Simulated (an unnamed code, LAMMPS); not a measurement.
# Molecular dynamics of glassy 82SiO2-11Al2O3-4ZnO-4MgO (mol %) (88 atoms), part 2 of 3

Aim: follow glassy 82SiO2-11Al2O3-4ZnO-4MgO (mol %) (88 atoms) for a short time with forces from DFT, then look at structure and electrons in the last frame.

unnamed code; Kohn-Sham DFT, PBE, PAW (set soft_2), plane waves.

The cell: 23 Si, 6 Al, 1 Zn, 1 Mg and 57 O. The quench rate of 6 K/ps is many orders above laboratory rates. The starting topology of bonds comes from the classical model. The Brillouin zone is sampled at Γ only, in a cell whose shortest periodic width is 11 Å.

So far. Step 3 (Single point at the start): Neighbours are counted within 2.16 Å (O-Si), 2.33 Å (O-Al), 2.58 Å (O-Mg), 2.50 Å (O-Zn).

## (4) Dynamics at 600 K

A Langevin thermostat couples each atom to a heat bath, at the price of damped dynamics. The time step is 1.0 fs.

File input.yaml:

```yaml
crystal:
  lattice:
    - [10.52212, 0.0, 0.0]
    - [0.0, 10.52212, 0.0]
    - [0.0, 0.0, 10.52212]
  atoms:
    [... the 88 atom lines of step 3 ...]
kpoints:
  mp_grid: { grid: [1, 1, 1] }
hamiltonian:
  xc: pbe
scf:
  occupations: { method: gaussian, width: 0.025 }
output:
  forces: true
md:
  timestep: 1.0
  n_steps: 330
  ensemble: nvt_langevin
  temperature: 600
  initial_velocities: maxwell_boltzmann
  seed: 1046
```

Launch:

```sh
> dft run input.yaml --threads 4 --pin off --max-ram 8192MiB --backend cpu --events-out ev --progress --plain --runs-dir out
```

Numbers of over 12 decimals in the logs are rounded to 6 here.

The program printed:

```text
Warning: md: disabling space-group detection — thermal motion breaks the input geometry's symmetry, so no spatial operation reduces the k-mesh or symmetrises the density; time reversal is kept, so that k and −k are solved as one point where they differ and the mesh holds both, and exact exchange and, on two spinor components, a DFT+U term hold to it where the run has them: [...]
[...]
Crystal: 88 atoms, lattice volume = 1164.957 Å³
Basis set: ecut = 420 eV, 22887 PW (Γ), exchange–correlation on 144×144×144 points (8 copies of the dense FFT grid, shifted against one another)
Bands: 325, of which v1, the nominal top of the filled ones, is band 237 counted from 1 (236 counted from 0)
Symmetry: 1 space group operations
k-points: 1
[...]
SCF iter   1: F=—  HF=-55522.561093 eV  |F-HF|=—  |Δ(HF+E_count)|=         —  Δρ=2.15e-3  dr2=7.23e-2  ethr=1.77e-3  ⟨swp⟩=6.0  Hψ=1552  notcnv=0  defer=47
[...]
SCF iter   9: F=-55522.565120 eV  HF=-55522.565120 eV  |F-HF|=2.97e-9  |Δ(HF+E_count)|=   1.10e-7  Δρ=2.05e-6  dr2=4.49e-8  ethr=1.86e-11  ⟨swp⟩=3.0  Hψ=1236  notcnv=0
SCF 1 converged in 9 iterations: F = -55522.565120 eV  dr2 = 4.49e-8
[...]
md step     0: t =     0.00 fs  T =   593.2 K  F+E_penalty+E_count = -55522.56511981 eV  E_kin = 6.747372 eV  (9 SCF iters)
[... from here on, the SCF cycles and remarks between the steps are left out ...]
md step     1: t =     1.00 fs  T =   590.5 K  F+E_penalty+E_count = -55522.51188480 eV  E_kin = 6.717194 eV  (8 SCF iters)
md step     2: t =     2.00 fs  T =   577.1 K  F+E_penalty+E_count = -55522.46876742 eV  E_kin = 6.564830 eV  (8 SCF iters)
md step     3: t =     3.00 fs  T =   570.8 K  F+E_penalty+E_count = -55522.45544978 eV  E_kin = 6.492409 eV  (9 SCF iters)
md step     4: t =     4.00 fs  T =   565.0 K  F+E_penalty+E_count = -55522.48020241 eV  E_kin = 6.426906 eV  (8 SCF iters)
md step     5: t =     5.00 fs  T =   573.5 K  F+E_penalty+E_count = -55522.53030201 eV  E_kin = 6.523533 eV  (6 SCF iters)
md step     6: t =     6.00 fs  T =   567.7 K  F+E_penalty+E_count = -55522.61180947 eV  E_kin = 6.457364 eV  (7 SCF iters)
md step     7: t =     7.00 fs  T =   589.8 K  F+E_penalty+E_count = -55522.71091732 eV  E_kin = 6.709176 eV  (6 SCF iters)
md step     8: t =     8.00 fs  T =   594.2 K  F+E_penalty+E_count = -55522.80542415 eV  E_kin = 6.759072 eV  (6 SCF iters)
md step     9: t =     9.00 fs  T =   596.1 K  F+E_penalty+E_count = -55522.88265324 eV  E_kin = 6.780155 eV  (6 SCF iters)
md step    10: t =    10.00 fs  T =   606.1 K  F+E_penalty+E_count = -55522.92210389 eV  E_kin = 6.894188 eV  (8 SCF iters)
md step    11: t =    11.00 fs  T =   619.2 K  F+E_penalty+E_count = -55522.91297663 eV  E_kin = 7.043002 eV  (6 SCF iters)
md step    12: t =    12.00 fs  T =   627.5 K  F+E_penalty+E_count = -55522.85690990 eV  E_kin = 7.137708 eV  (6 SCF iters)
md step    13: t =    13.00 fs  T =   630.9 K  F+E_penalty+E_count = -55522.76501320 eV  E_kin = 7.176957 eV  (6 SCF iters)
md step    14: t =    14.00 fs  T =   623.0 K  F+E_penalty+E_count = -55522.65728138 eV  E_kin = 7.086907 eV  (6 SCF iters)
md step    15: t =    15.00 fs  T =   627.5 K  F+E_penalty+E_count = -55522.55652267 eV  E_kin = 7.137854 eV  (6 SCF iters)
md step    16: t =    16.00 fs  T =   600.3 K  F+E_penalty+E_count = -55522.48551297 eV  E_kin = 6.827829 eV  (7 SCF iters)
md step    17: t =    17.00 fs  T =   606.3 K  F+E_penalty+E_count = -55522.46276228 eV  E_kin = 6.896553 eV  (6 SCF iters)
md step    18: t =    18.00 fs  T =   628.0 K  F+E_penalty+E_count = -55522.49393610 eV  E_kin = 7.142906 eV  (7 SCF iters)
md step    19: t =    19.00 fs  T =   620.0 K  F+E_penalty+E_count = -55522.56184135 eV  E_kin = 7.051937 eV  (6 SCF iters)
md step    20: t =    20.00 fs  T =   627.5 K  F+E_penalty+E_count = -55522.62729892 eV  E_kin = 7.137273 eV  (8 SCF iters)
md step    21: t =    21.00 fs  T =   644.9 K  F+E_penalty+E_count = -55522.67694774 eV  E_kin = 7.335300 eV  (6 SCF iters)
md step    22: t =    22.00 fs  T =   645.4 K  F+E_penalty+E_count = -55522.72300477 eV  E_kin = 7.340976 eV  (7 SCF iters)
md step    23: t =    23.00 fs  T =   640.4 K  F+E_penalty+E_count = -55522.75668777 eV  E_kin = 7.285003 eV  (6 SCF iters)
[...]
md step   323: t =   323.00 fs  T =   591.1 K  F+E_penalty+E_count = -55522.16399454 eV  E_kin = 6.724035 eV  (6 SCF iters)
md step   324: t =   324.00 fs  T =   574.9 K  F+E_penalty+E_count = -55521.92010300 eV  E_kin = 6.539593 eV  (6 SCF iters)
md step   325: t =   325.00 fs  T =   576.0 K  F+E_penalty+E_count = -55521.75339897 eV  E_kin = 6.551663 eV  (7 SCF iters)
md step   326: t =   326.00 fs  T =   567.7 K  F+E_penalty+E_count = -55521.66474368 eV  E_kin = 6.457479 eV  (6 SCF iters)
md step   327: t =   327.00 fs  T =   589.2 K  F+E_penalty+E_count = -55521.64702021 eV  E_kin = 6.701600 eV  (7 SCF iters)
md step   328: t =   328.00 fs  T =   594.1 K  F+E_penalty+E_count = -55521.69345482 eV  E_kin = 6.758019 eV  (6 SCF iters)
md step   329: t =   329.00 fs  T =   608.6 K  F+E_penalty+E_count = -55521.78248302 eV  E_kin = 6.922346 eV  (6 SCF iters)
md step   330: t =   330.00 fs  T =   605.8 K  F+E_penalty+E_count = -55521.89693892 eV  E_kin = 6.890491 eV  (8 SCF iters)
SCF converged after 8 iterations
Free energy (F): -55521.896939 eV
[...]
Internal energy: -55521.896939 eV  (E = F + TS)
E sigma→0 (E₀):  -55521.896939 eV
Fermi energy:    5.093149 eV
[...]
--- Forces (eV/Å), atoms counted from 1 ---
  atom   1  Si    -0.08145281    -2.79544747     1.91019676
  atom   2  Si     0.27801227     1.51891855     1.10841513
  atom   3  Si    -0.23530441    -0.08010596     1.18359284
  atom   4  Si    -0.71101442    -1.51393448     1.59786690
  atom   5  Si     1.03984775     3.24395497    -2.33144946
  atom   6  Si     0.26405641    -0.49998970     0.55594245
  atom   7  Si     2.10721034     1.74773712    -0.22536114
  atom   8  Si    -0.85888030     0.60075572    -1.88637760
  atom   9  Si     0.22692143     2.91298628     0.79173262
  atom  10  Si     0.15440466    -0.79545650    -1.49873388
  atom  11  Si     1.61892182    -1.30879183    -0.63827011
  atom  12  Si    -0.79084260     4.37522882     0.15055751
  atom  13  Si    -1.02511776    -0.41379427    -0.60871130
  atom  14  Si    -0.39643220    -0.89433149     0.65606525
[...]
atom  87  O      2.87934983    -0.52505052     1.95913920
  atom  88  O     -1.01349632     0.94471139     0.40179312
  max |Σ_I F_I| component: 9.60e-5 eV/Å
--- MD trajectory: 330 steps, t = 0.0 → 330.0 fs ---
  final state: T = 605.8 K   F+E_penalty+E_count = -55521.89693892 eV   E_kin = 6.890491 eV
```

Run time: 35 min. Hardware: 4 threads of Intel Xeon Platinum 8375C at 2.90GHz (Ice Lake), shared host; peak memory 1.6 GiB.

The program notes that it switched symmetry off.

The trajectory, sampled:

```
time (fs)  T (K)  potential (meV/atom)
      0.0    593                   0.0
     22.0    645                  -1.8
     44.0    561                  21.9
     66.0    628                  10.7
     88.0    638                  13.6
    110.0    657                  11.0
    132.0    637                  13.6
    154.0    646                   6.8
    176.0    563                  11.7
    198.0    621                   5.3
    220.0    524                  13.3
    242.0    542                  11.9
    264.0    585                   0.0
    286.0    515                   6.0
    308.0    567                   4.2
    330.0    606                   7.6
```

Mean square displacement from the first frame to the last: Si 0.041 Å², Al 0.056 Å², Zn 0.033 Å², Mg 0.79 Å², O 0.097 Å².

Mean square displacement against time lag:

```
time lag (fs)  Al (Å²)  Mg (Å²)   O (Å²)  Si (Å²)  Zn (Å²)
          1.0   5.5e-5   5.5e-5   9.3e-5   5.6e-5   2.2e-5
          7.0  0.00255  0.00260  0.00426  0.00254  0.00108
         14.0  0.00908  0.00971   0.0144  0.00829  0.00421
         21.0   0.0174   0.0201   0.0259   0.0139  0.00918
         28.0   0.0257   0.0327   0.0372   0.0178   0.0158
         35.0   0.0334   0.0463   0.0484   0.0205   0.0238
         42.0   0.0406   0.0604   0.0592   0.0232   0.0329
         48.0   0.0466   0.0725   0.0673   0.0258   0.0412
         55.0   0.0532   0.0864   0.0748   0.0291   0.0513
         62.0   0.0591   0.0999   0.0808   0.0323   0.0614
         69.0   0.0639    0.113   0.0864   0.0349   0.0712
         76.0   0.0676    0.126   0.0915   0.0368   0.0802
         83.0   0.0705    0.138   0.0962   0.0382   0.0883
         89.0   0.0726    0.148   0.1000   0.0397   0.0949
         96.0   0.0748    0.157    0.104   0.0420    0.102
        103.0   0.0767    0.164    0.109   0.0447    0.109
        110.0   0.0781    0.169    0.113   0.0469    0.116
        117.0   0.0787    0.173    0.116   0.0484    0.122
        124.0   0.0786    0.175    0.119   0.0493    0.127
        130.0   0.0784    0.178    0.121   0.0501    0.131
        137.0   0.0784    0.182    0.123   0.0510    0.135
        144.0   0.0785    0.189    0.125   0.0518    0.137
        151.0   0.0780    0.199    0.127   0.0522    0.137
        158.0   0.0766    0.214    0.128   0.0524    0.135
        165.0   0.0743    0.231    0.129   0.0525    0.132
```

Over the second half of 330 fs the temperature averages 581 K with swings of 40 K r.m.s. From first frame to last Mg has the largest mean square displacement, 0.79 Å² at the end; the farthest move is 0.89 Å. The count of bonds goes from 123 in the first frame to 125 in the last, by one set of cutoffs: 2 pairs passed out of them and 4 came within. The run spans 0.33 ps, too short for its means to be equilibrium values.

## (5) Local order late in the run

The g(r) is a mean over the second half; what follows it is taken at the last frame.

Bonds before and after, by the cutoffs listed below:

```
pair  bonds before  bonds after  mean before (Å)  mean after (Å)  spread before (Å)  spread after (Å)
O-Si            92           93            1.614           1.645              0.065             0.085
O-Al            24           25            1.754           1.835              0.081             0.140
O-Mg             3            4            2.058           2.132              0.098             0.221
O-Zn             4            3            2.081           1.955              0.076             0.187
```

Density 2.58 g/cm³, 13.24 Å³ an atom.

Mean of 14 frames. g(r), total and by pair (bins of 0.2 Å):

```
r (Å)  total   O-O   O-Si  O-Al  O-Mg  O-Zn  Si-Si
 1.40   0.01  0.00   0.03  0.00  0.00  0.00   0.00
 1.60   3.71  0.00  10.53  1.64  0.00  0.00   0.00
 1.80   1.22  0.00   1.52  7.19  1.92  2.79   0.00
 2.00   0.21  0.00   0.07  1.29  2.25  2.59   0.00
 2.20   0.07  0.01   0.02  0.28  0.85  1.81   0.00
 2.40   0.29  0.61   0.02  0.13  1.02  0.40   0.00
 2.60   1.50  3.47   0.03  0.23  0.52  0.44   0.02
 2.80   1.25  2.48   0.07  0.29  0.97  0.30   0.85
 3.00   0.89  1.18   0.23  0.22  0.45  0.32   2.64
 3.20   0.83  0.63   0.44  0.45  0.23  0.29   3.33
 3.40   0.73  0.54   0.94  0.86  0.25  0.59   0.18
 3.60   0.88  0.62   1.40  0.93  0.98  0.91   0.12
 3.80   1.09  0.71   1.77  1.25  1.77  1.37   0.23
 4.00   1.22  0.78   1.76  1.72  2.00  1.56   0.65
 4.20   1.27  0.75   1.77  2.08  1.90  1.42   1.07
 4.40   1.09  0.88   1.12  1.45  1.65  1.53   1.69
 4.60   0.94  1.04   0.71  1.05  1.33  1.21   1.29
 4.80   0.97  1.21   0.63  0.70  0.73  0.81   1.54
 5.00   1.04  1.50   0.60  0.54  0.28  0.47   1.19
 5.20   1.06  1.43   0.77  0.67  0.53  0.60   1.11
```

Bonds by pair of elements; cutoffs follow the first minimum of g(r), held within bounds set by covalent radii, and pairs that aren't listed don't count as bonded:

```
pair A-B  cutoff (Å)  bonds  mean length (Å)  spread (Å)  shortest (Å)  B about A  A about B
    O-Si        2.16     93             1.65       0.085          1.52       1.63       4.04
    O-Al        2.38     25             1.83        0.14          1.62      0.439       4.17
    O-Mg        2.42      4             2.13       0.221          1.89       0.07          4
    O-Zn        2.43      3             1.96       0.187          1.81      0.053          3
```

How many atoms have how many bonded neighbours:

```
element  mean   2   3   4  5
     Al  4.17   0   0   5  1
     Mg     4   0   0   1  0
      O  2.19  46  11   0  0
     Si  4.04   0   0  22  1
     Zn     3   0   1   0  0
```

Bond angles, per cent of each kind in bins of 5°:

```
angle (°)  O-Si-O  O-Al-O  Si-O-Si  Al-O-Si
    70–75     0.0     2.5      0.0      0.0
    75–80     0.0     2.5      0.0      0.0
    80–85     2.8    10.0      0.0      0.0
    85–90     0.0     2.5      0.0      0.0
    90–95     3.5     7.5      0.0      4.3
   95–100     3.5    12.5      0.0      8.7
  100–105    25.4     2.5      0.0      8.7
  105–110    17.6     7.5      0.0      4.3
  110–115    25.4    22.5      5.3      0.0
  115–120    14.1     5.0      2.6      8.7
  120–125     4.9    10.0     10.5      0.0
  125–130     1.4     7.5      5.3      8.7
  130–135     0.0     5.0     10.5     17.4
  135–140     0.0     0.0      7.9      8.7
  140–145     0.7     0.0     13.2      4.3
  145–150     0.0     0.0     18.4      8.7
  150–155     0.7     0.0     10.5      0.0
  155–160     0.0     0.0      2.6      4.3
  160–165     0.0     2.5      7.9      8.7
  165–170     0.0     0.0      2.6      0.0
  170–175     0.0     0.0      2.6      4.3
```

Bond angles (no mean is given where the spread exceeds 20°):

```
  angle  count  mean (°)  spread (°)
 O-Si-O    142       109         9.5
 O-Al-O     40       108        17.5
Si-O-Si     38       142        14.5
Al-O-Si     23         -           -
Al-O-Al      6       118        18.6
```

Oxygen atoms by the number of network formers (Si, P, Ge, B, Al, As, Ga) bound to them:

```
network formers bound to O  O atoms  per cent
                         0        0         0
                         1        2       3.5
                         2       49        86
                         3        6      10.5
```

Network units: each former by its oxygen neighbours and how many of them bridge to another former:

```
former  O neighbours  bridging O  atoms
    Si             4           3      1
    Si             4           4     21
    Si             5           4      1
    Al             4           4      5
    Al             5           5      1
```

Bond length by coordination (bonds to H left out):

```
element  coordination  atoms  mean bond length (Å)
     Al             4      5                  1.83
     Al             5      1                  1.87
      O             2     46                  1.65
      O             3     11                  1.86
     Si             4     22                  1.64
     Si             5      1                  1.80
```

Rings of the network by King's shortest-path rule, up to 12 atoms, one path for each pair of neighbours; H, halogens, alkali and alkaline-earth atoms are left out, and the last column divides by all other atoms, bonded or not:

```
ring size (atoms)  rings  per network atom
                4      2             0.023
                6      2             0.023
                8      9             0.103
               10     22             0.253
               12     23             0.264
```

Counting bonds as in the table, 83 % of Al atoms have 4, all Mg atoms have 4, 81 % of O atoms have 2 and 96 % of Si atoms have 4 bonded neighbours. The O-Si-O angle averages 109° with a spread of 10°. Counting bonds to Si and Al alone, not to Zn, 86 % of the oxygens join two of these atoms and 4 % one; 10 % join three. The commonest Si unit has 4 oxygens, 4 of them shared with other formers (21 of 23 atoms). Rings of 12 atoms are the most common (40 % of those counted); sizes run from 4 to 12, where the search stops.

(Continued in part 3 of 3.)

[Logs are printed without paths, hosts, clocks, repeated set-up lines and the standing remarks that a program may print on its own settings, such as how far it seeks lower states.]

[Hosts, paths, dates, database ids (printed as entryN), source tags and the programs' standing remarks are cut or masked in the printed files.]
